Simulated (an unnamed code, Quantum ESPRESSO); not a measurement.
# NaV (Pm-3m): from the cell to the phonon bands

How does NaV (Pm-3m) vibrate, and is this structure a minimum?

Main program and level: Quantum ESPRESSO 7.5; DFT LDA, scalar-relativistic, plane waves, GBRV ultrasoft pseudopotentials.

The structure was built from a prototype and need not be the compound's stable phase.

## 1. Starting point

Symmetry: Pm-3m, No. 221, cubic system. The conventional cell has a = 3.638 Å, b = 3.638 Å, c = 3.638 Å, α = 90.00°, β = 90.00°, γ = 90.00°. Nearest to Na lie 8 V at 3.15 Å. Nearest to V lie 8 Na at 3.15 Å. Farther neighbours are not listed.

Coordinates:

```cif
data_structure
_symmetry_space_group_name_H-M 'P 1'
_symmetry_Int_Tables_number 1
_cell_length_a 3.6384
_cell_length_b 3.6384
_cell_length_c 3.6384
_cell_angle_alpha 90.000
_cell_angle_beta 90.000
_cell_angle_gamma 90.000
_cell_volume 48.17
loop_
_atom_site_label
_atom_site_type_symbol
_atom_site_fract_x
_atom_site_fract_y
_atom_site_fract_z
_atom_site_occupancy
Na1 Na 0.00000 0.00000 0.00000 1
V2 V 0.50000 0.50000 0.50000 1
```

## 2. A probe with smearing

Before anything dear is run, a loose run with smearing shows whether this is a metal and how far the cell is from rest.

File probe.in:

```
&CONTROL
  calculation = 'scf'
  prefix      = 'x'
  outdir      = './tmp'
  pseudo_dir  = './pseudo'
  tprnfor     = .true.
  tstress     = .true.
  verbosity   = 'high'
/
&SYSTEM
  ibrav       = 1
  celldm(1)   = 6.87558078
  nat         = 2
  ntyp        = 2
  ecutwfc     = 45.0
  ecutrho     = 270.0
  occupations = 'smearing'
  smearing    = 'gaussian'
  degauss     = 0.01
/
&ELECTRONS
  conv_thr         = 1.0d-07
  mixing_beta      = 0.7
  electron_maxstep = 100
/
ATOMIC_SPECIES
 Na     22.9898  Na.upf
 V      50.9415  V.upf
ATOMIC_POSITIONS crystal
 Na     0.000000000   0.000000000   0.000000000
 V      0.500000000   0.500000000   0.500000000
K_POINTS automatic
 6 6 6 0 0 0
```

Started as:

```console
OMP_NUM_THREADS=1 mpirun -n 4 pw.x -nk 4 -in probe.in > probe.out
```

Output:

```text
[banners, grids, parts of the stress and lines that vanish by symmetry left out]
Program PWSCF v.7.5
     bravais-lattice index     =            1
     lattice parameter (alat)  =       6.8756  a.u.
[...]
kinetic-energy cutoff     =      45.0000  Ry
     charge density cutoff     =     270.0000  Ry
     scf convergence threshold =      1.0E-07
[...]
Exchange-correlation=  SLA  PZ   NOGX NOGC
                           (   1   1   0   0   0   0   0)
[...]
48 Sym. Ops., with inversion, found
[...]
(     0          1          0      )
                  (     0          0          1      )
[...]
(  0.0000000  1.0000000  0.0000000 )
                  (  0.0000000  0.0000000  1.0000000 )
[...]
(     0         -1          0      )
                  (     0          0          1      )
[...]
(  0.0000000 -1.0000000  0.0000000 )
[...]
(     0          0          1      )
                  (     1          0          0      )
[...]
( -1.0000000  0.0000000  0.0000000 )
                  (  0.0000000  1.0000000  0.0000000 )
[...]
number of k points=    20  Gaussian smearing, width (Ry)=  0.0100
[...]
End of self-consistent calculation
[...]
the Fermi energy is     5.3205 ev
!    total energy              =    -239.91406218 Ry
[...]
convergence has been achieved in   7 iterations
[...]
atom    1 type  1   force =     0.00000000    0.00000000    0.00000000
     atom    2 type  2   force =     0.00000000    0.00000000    0.00000000
[...]
Total force =     0.000000     Total SCF correction =     0.000000
[...]
total   stress  (Ry/bohr**3)                   (kbar)     P=      -93.39
[...]
XML data file, charge density, pseudopotentials, collected wavefunctions

   JOB DONE.
```

It took 2.9 s on 4 MPI ranks of Arm Neoverse V1, shared host; 11 s of CPU time.

Numbers from this step:

- volume per atom: 24.08 Å³
- pressure: -9.339 GPa
- gap on the k-mesh: 0 eV

No gap opens on this mesh, so smearing is kept; the start stands at -9.3 GPa.

## 3. Relaxation

The relaxation runs at a cutoff a fifth above that of the response, since stress converges more slowly with the basis than frequencies do. Forces and stress are brought to rest with tight thresholds.

File relax.in:

```
&CONTROL
  calculation   = 'vc-relax'
  prefix        = 'x'
  outdir        = './tmp'
  pseudo_dir    = './pseudo'
  tprnfor       = .true.
  tstress       = .true.
  forc_conv_thr = 2.0d-05
  etot_conv_thr = 1.0d-07
  nstep         = 40
/
&SYSTEM
  ibrav       = 1
  celldm(1)   = 6.87558078
  nat         = 2
  ntyp        = 2
  ecutwfc     = 54
  ecutrho     = 324.0
  occupations = 'smearing'
  smearing    = 'mv'
  degauss     = 0.02
/
&ELECTRONS
  conv_thr         = 1.0d-11
  mixing_beta      = 0.7
  electron_maxstep = 100
/
&IONS
/
&CELL
  press_conv_thr = 0.2
/
ATOMIC_SPECIES
 Na     22.9898  Na.upf
 V      50.9415  V.upf
ATOMIC_POSITIONS crystal
 Na     0.000000000   0.000000000   0.000000000
 V      0.500000000   0.500000000   0.500000000
K_POINTS automatic
 8 8 8 0 0 0
```

Started as:

```console
OMP_NUM_THREADS=1 mpirun -n 4 pw.x -nk 4 -in relax.in > relax.out
```

Output:

```text
[banners, grids, parts of the stress and lines that vanish by symmetry left out]
[banner, memory and clock lines left out]
Program PWSCF v.7.5

[...]
kinetic-energy cutoff     =      54.0000  Ry
     charge density cutoff     =     324.0000  Ry
     scf convergence threshold =      1.0E-11
[...]
energy convergence thresh.=      1.0E-07
     force convergence thresh. =      2.0E-05
     press convergence thresh. =      2.0E-01
     Exchange-correlation=  SLA  PZ   NOGX NOGC
                           (   1   1   0   0   0   0   0)
[...]
48 Sym. Ops., with inversion, found
[...]
number of k points=    35  Marzari-Vanderbilt smearing, width (Ry)=  0.0200
[...]
End of self-consistent calculation
[...]
the Fermi energy is     5.2926 ev
!    total energy              =    -239.91237900 Ry
[...]
convergence has been achieved in  12 iterations
[...]
atom    1 type  1   force =     0.00000000    0.00000000    0.00000000
     atom    2 type  2   force =     0.00000000    0.00000000    0.00000000
     Total force =     0.000000     Total SCF correction =     0.000000
[...]
total   stress  (Ry/bohr**3)                   (kbar)     P=      -92.75
[...]
number of bfgs steps    =   0
[...]
CELL_PARAMETERS (alat=  6.87558078)
[...]
ATOMIC_POSITIONS (crystal)
Na               0.0000000000        0.0000000000        0.0000000000
V                0.5000000000        0.5000000000        0.5000000000
[...]
New effective cutoffs (rho, wfc):  333.62   55.74
[...]
End of self-consistent calculation
[...]
the Fermi energy is     5.7090 ev
!    total energy              =    -239.92169381 Ry
[...]
convergence has been achieved in   8 iterations
[...]
atom    1 type  1   force =     0.00000000    0.00000000    0.00000000
     atom    2 type  2   force =     0.00000000    0.00000000    0.00000000
     Total force =     0.000000     Total SCF correction =     0.000000
[...]
total   stress  (Ry/bohr**3)                   (kbar)     P=      -88.12
[...]
number of bfgs steps    =   1
[...]
WARNING: bfgs curvature condition failed, Theta= 0.869
[...]
CELL_PARAMETERS (alat=  6.87558078)
[...]
ATOMIC_POSITIONS (crystal)
Na               0.0000000000        0.0000000000        0.0000000000
V                0.5000000000        0.5000000000        0.5000000000
[...]
New effective cutoffs (rho, wfc):  350.25   58.52
[...]
End of self-consistent calculation
[...]
the Fermi energy is     6.3887 ev
!    total energy              =    -239.93395936 Ry
[...]
convergence has been achieved in  11 iterations
[...]
atom    1 type  1   force =     0.00000000    0.00000000    0.00000000
     atom    2 type  2   force =     0.00000000    0.00000000    0.00000000
     Total force =     0.000000     Total SCF correction =     0.000000
[...]
total   stress  (Ry/bohr**3)                   (kbar)     P=      -76.63
[...]
number of bfgs steps    =   2
[...]
CELL_PARAMETERS (alat=  6.87558078)
[...]
ATOMIC_POSITIONS (crystal)
[...]
New effective cutoffs (rho, wfc):  377.62   63.09
[...]
End of self-consistent calculation
[...]
the Fermi energy is     7.5489 ev
[...]
the Fermi energy is     8.5704 ev
!    total energy              =    -239.95098236 Ry
[...]
convergence has been achieved in  11 iterations
[...]
atom    1 type  1   force =     0.00000000    0.00000000    0.00000000
     atom    2 type  2   force =     0.00000000    0.00000000    0.00000000
     Total force =     0.000000     Total SCF correction =     0.000000
[...]
total   stress  (Ry/bohr**3)                   (kbar)     P=       -4.15
[...]
number of bfgs steps    =   5
[...]
New effective cutoffs (rho, wfc):  402.67   67.27
[...]
the Fermi energy is     8.6523 ev
!    total energy              =    -239.95099997 Ry
[...]
convergence has been achieved in   8 iterations
[...]
atom    1 type  1   force =     0.00000000    0.00000000    0.00000000
     atom    2 type  2   force =     0.00000000    0.00000000    0.00000000
     Total force =     0.000000     Total SCF correction =     0.000000
[...]
total   stress  (Ry/bohr**3)                   (kbar)     P=       -0.30
[...]
number of bfgs steps    =   6
[...]
New effective cutoffs (rho, wfc):  402.81   67.30
[...]
the Fermi energy is     8.6586 ev
!    total energy              =    -239.95100009 Ry
[...]
convergence has been achieved in   7 iterations
[...]
atom    1 type  1   force =     0.00000000    0.00000000    0.00000000
     atom    2 type  2   force =     0.00000000    0.00000000    0.00000000
     Total force =     0.000000     Total SCF correction =     0.000000
[...]
total   stress  (Ry/bohr**3)                   (kbar)     P=        0.00
[...]
number of bfgs steps    =   7
[...]
small trust_radius: resetting bfgs history
[...]
CELL_PARAMETERS (alat=  6.87558078)
[...]
ATOMIC_POSITIONS (crystal)
[...]
New effective cutoffs (rho, wfc):  402.81   67.30
[...]
End of self-consistent calculation
[...]
the Fermi energy is     8.6586 ev
!    total energy              =    -239.95100009 Ry
[...]
convergence has been achieved in   1 iterations
[...]
atom    1 type  1   force =     0.00000000    0.00000000    0.00000000
     atom    2 type  2   force =     0.00000000    0.00000000    0.00000000
     Total force =     0.000000     Total SCF correction =     0.000000
[...]
total   stress  (Ry/bohr**3)                   (kbar)     P=        0.00
[...]
bfgs converged in   9 scf cycles and   8 bfgs steps
[...]
End of BFGS Geometry Optimization
     Final enthalpy           =    -239.9510000888 Ry
     File ./tmp/x.bfgs deleted, as requested
[...]
CELL_PARAMETERS (alat=  6.87558078)
[...]
ATOMIC_POSITIONS (crystal)
Na               0.0000000000        0.0000000000        0.0000000000
V                0.5000000000        0.5000000000        0.5000000000
[...]
Final scf calculation at the relaxed structure.
[...]
kinetic-energy cutoff     =      54.0000  Ry
     charge density cutoff     =     324.0000  Ry
     scf convergence threshold =      1.0E-13
[...]
press convergence thresh. =      2.0E-01
     Exchange-correlation=  SLA  PZ   NOGX NOGC
                           (   1   1   0   0   0   0   0)
[...]
48 Sym. Ops., with inversion, found
[...]
number of k points=    35  Marzari-Vanderbilt smearing, width (Ry)=  0.0200
[...]
End of self-consistent calculation
[...]
the Fermi energy is     8.6586 ev
!    total energy              =    -239.95084690 Ry
[...]
convergence has been achieved in  13 iterations
[...]
atom    1 type  1   force =     0.00000000    0.00000000    0.00000000
     atom    2 type  2   force =     0.00000000    0.00000000    0.00000000
     Total force =     0.000000     Total SCF correction =     0.000000
[...]
total   stress  (Ry/bohr**3)                   (kbar)     P=        0.35
[...]
XML data file, charge density, pseudopotentials, collected wavefunctions
```

It took 52 s on 4 MPI ranks.

The steps of the relaxation:

| step | energy less that of the first step (eV) | largest force (eV/Å) | pressure (GPa) | volume (Å³) |
| --- | --- | --- | --- | --- |
| 1 | 0.0000 | 0.0000 | -9.28 | 48.17 |
| 2 | -0.1267 | 0.0000 | -8.81 | 45.92 |
| 3 | -0.2936 | 0.0000 | -7.66 | 42.69 |
| 4 | -0.4718 | 0.0000 | -4.51 | 38.14 |
| 5 | -0.5123 | 0.0000 | 2.84 | 33.09 |
| 6 | -0.5252 | 0.0000 | -0.42 | 34.87 |
| 7 | -0.5255 | 0.0000 | -0.03 | 34.63 |
| 8 | -0.5255 | 0.0000 | 0.00 | 34.61 |
| 9 | -0.5255 | 0.0000 | 0.00 | 34.61 |
| 10 | -0.5234 | 0.0000 | 0.03 | 34.61 |

| conventional cell, symmetrised | before | after | change |
| --- | --- | --- | --- |
| a (Å) | 3.638 | 3.259 | -10.4 % |
| b (Å) | 3.638 | 3.259 | -10.4 % |
| c (Å) | 3.638 | 3.259 | -10.4 % |
| volume (Å³/atom) | 24.08 | 17.31 | -28.1 % |

The relaxed structure:

```cif
data_structure
_symmetry_space_group_name_H-M 'P 1'
_symmetry_Int_Tables_number 1
_cell_length_a 3.2590
_cell_length_b 3.2590
_cell_length_c 3.2590
_cell_angle_alpha 90.000
_cell_angle_beta 90.000
_cell_angle_gamma 90.000
_cell_volume 34.61
loop_
_atom_site_label
_atom_site_type_symbol
_atom_site_fract_x
_atom_site_fract_y
_atom_site_fract_z
_atom_site_occupancy
Na1 Na 0.00000 0.00000 0.00000 1
V2 V 0.50000 0.50000 0.50000 1
```

The last row of the table of steps is pw.x's closing run on a basis chosen anew for the final cell, so its energy can jump.

This step gave:

| Quantity | Value |
| --- | --- |
| volume per atom | 17.31 Å³ |
| pressure | 0.03500 GPa |

The volume changes by -28.1 % from the cell with which this run began.

## 4. Ground state

The response is built on this ground state, so it is converged far tighter than an energy would need. Smearing stays on, as the first look found no gap above 0.3 eV.

File scf.in:

```
&CONTROL
  calculation = 'scf'
  prefix      = 'x'
  outdir      = './tmp'
  pseudo_dir  = './pseudo'
  tprnfor     = .true.
  tstress     = .true.
/
&SYSTEM
  ibrav       = 1
  celldm(1)   = 6.15866156
  nat         = 2
  ntyp        = 2
  ecutwfc     = 45.0
  ecutrho     = 270.0
  occupations = 'smearing'
  smearing    = 'mv'
  degauss     = 0.02
/
&ELECTRONS
  conv_thr         = 1.0d-12
  mixing_beta      = 0.7
  electron_maxstep = 100
/
ATOMIC_SPECIES
 Na     22.9898  Na.upf
 V      50.9415  V.upf
ATOMIC_POSITIONS crystal
 Na     0.000000000   0.000000000   0.000000000
 V      0.500000000   0.500000000   0.500000000
K_POINTS automatic
 8 8 8 0 0 0
```

Started as:

```console
OMP_NUM_THREADS=1 mpirun -n 4 pw.x -nk 4 -in scf.in > scf.out
```

Output:

```text
[banners, grids, parts of the stress and lines that vanish by symmetry left out]
[banner, memory and clock lines left out]
Program PWSCF v.7.5

[...]
kinetic-energy cutoff     =      45.0000  Ry
     charge density cutoff     =     270.0000  Ry
     scf convergence threshold =      1.0E-12
[...]
Exchange-correlation=  SLA  PZ   NOGX NOGC
                           (   1   1   0   0   0   0   0)
[...]
48 Sym. Ops., with inversion, found
[...]
number of k points=    35  Marzari-Vanderbilt smearing, width (Ry)=  0.0200
[...]
End of self-consistent calculation
[...]
the Fermi energy is     8.6588 ev
!    total energy              =    -239.95065025 Ry
[...]
convergence has been achieved in  14 iterations
[...]
atom    1 type  1   force =     0.00000000    0.00000000    0.00000000
     atom    2 type  2   force =     0.00000000    0.00000000    0.00000000
     Total force =     0.000000     Total SCF correction =     0.000000
[...]
total   stress  (Ry/bohr**3)                   (kbar)     P=       -0.15
[...]
XML data file, charge density, pseudopotentials, collected wavefunctions
```

It took 5.1 s on 4 MPI ranks; 20 s of CPU time.

Read from the output:

| Item | Value |
| --- | --- |
| pressure | -0.015 GPa |

The cell stands at -0.015 GPa, close enough for phonons.

(Continued in part 2 of 3.)

[Host names and launcher messages were left out of these logs when they were recorded.]

[Logs are printed without paths, hosts, clocks, repeated set-up lines and the standing remarks that a program may print on its own settings, such as how far it seeks lower states.]

[Hosts, paths, dates, database ids (printed as entryN), source tags and the programs' standing remarks are cut or masked in the printed files.]
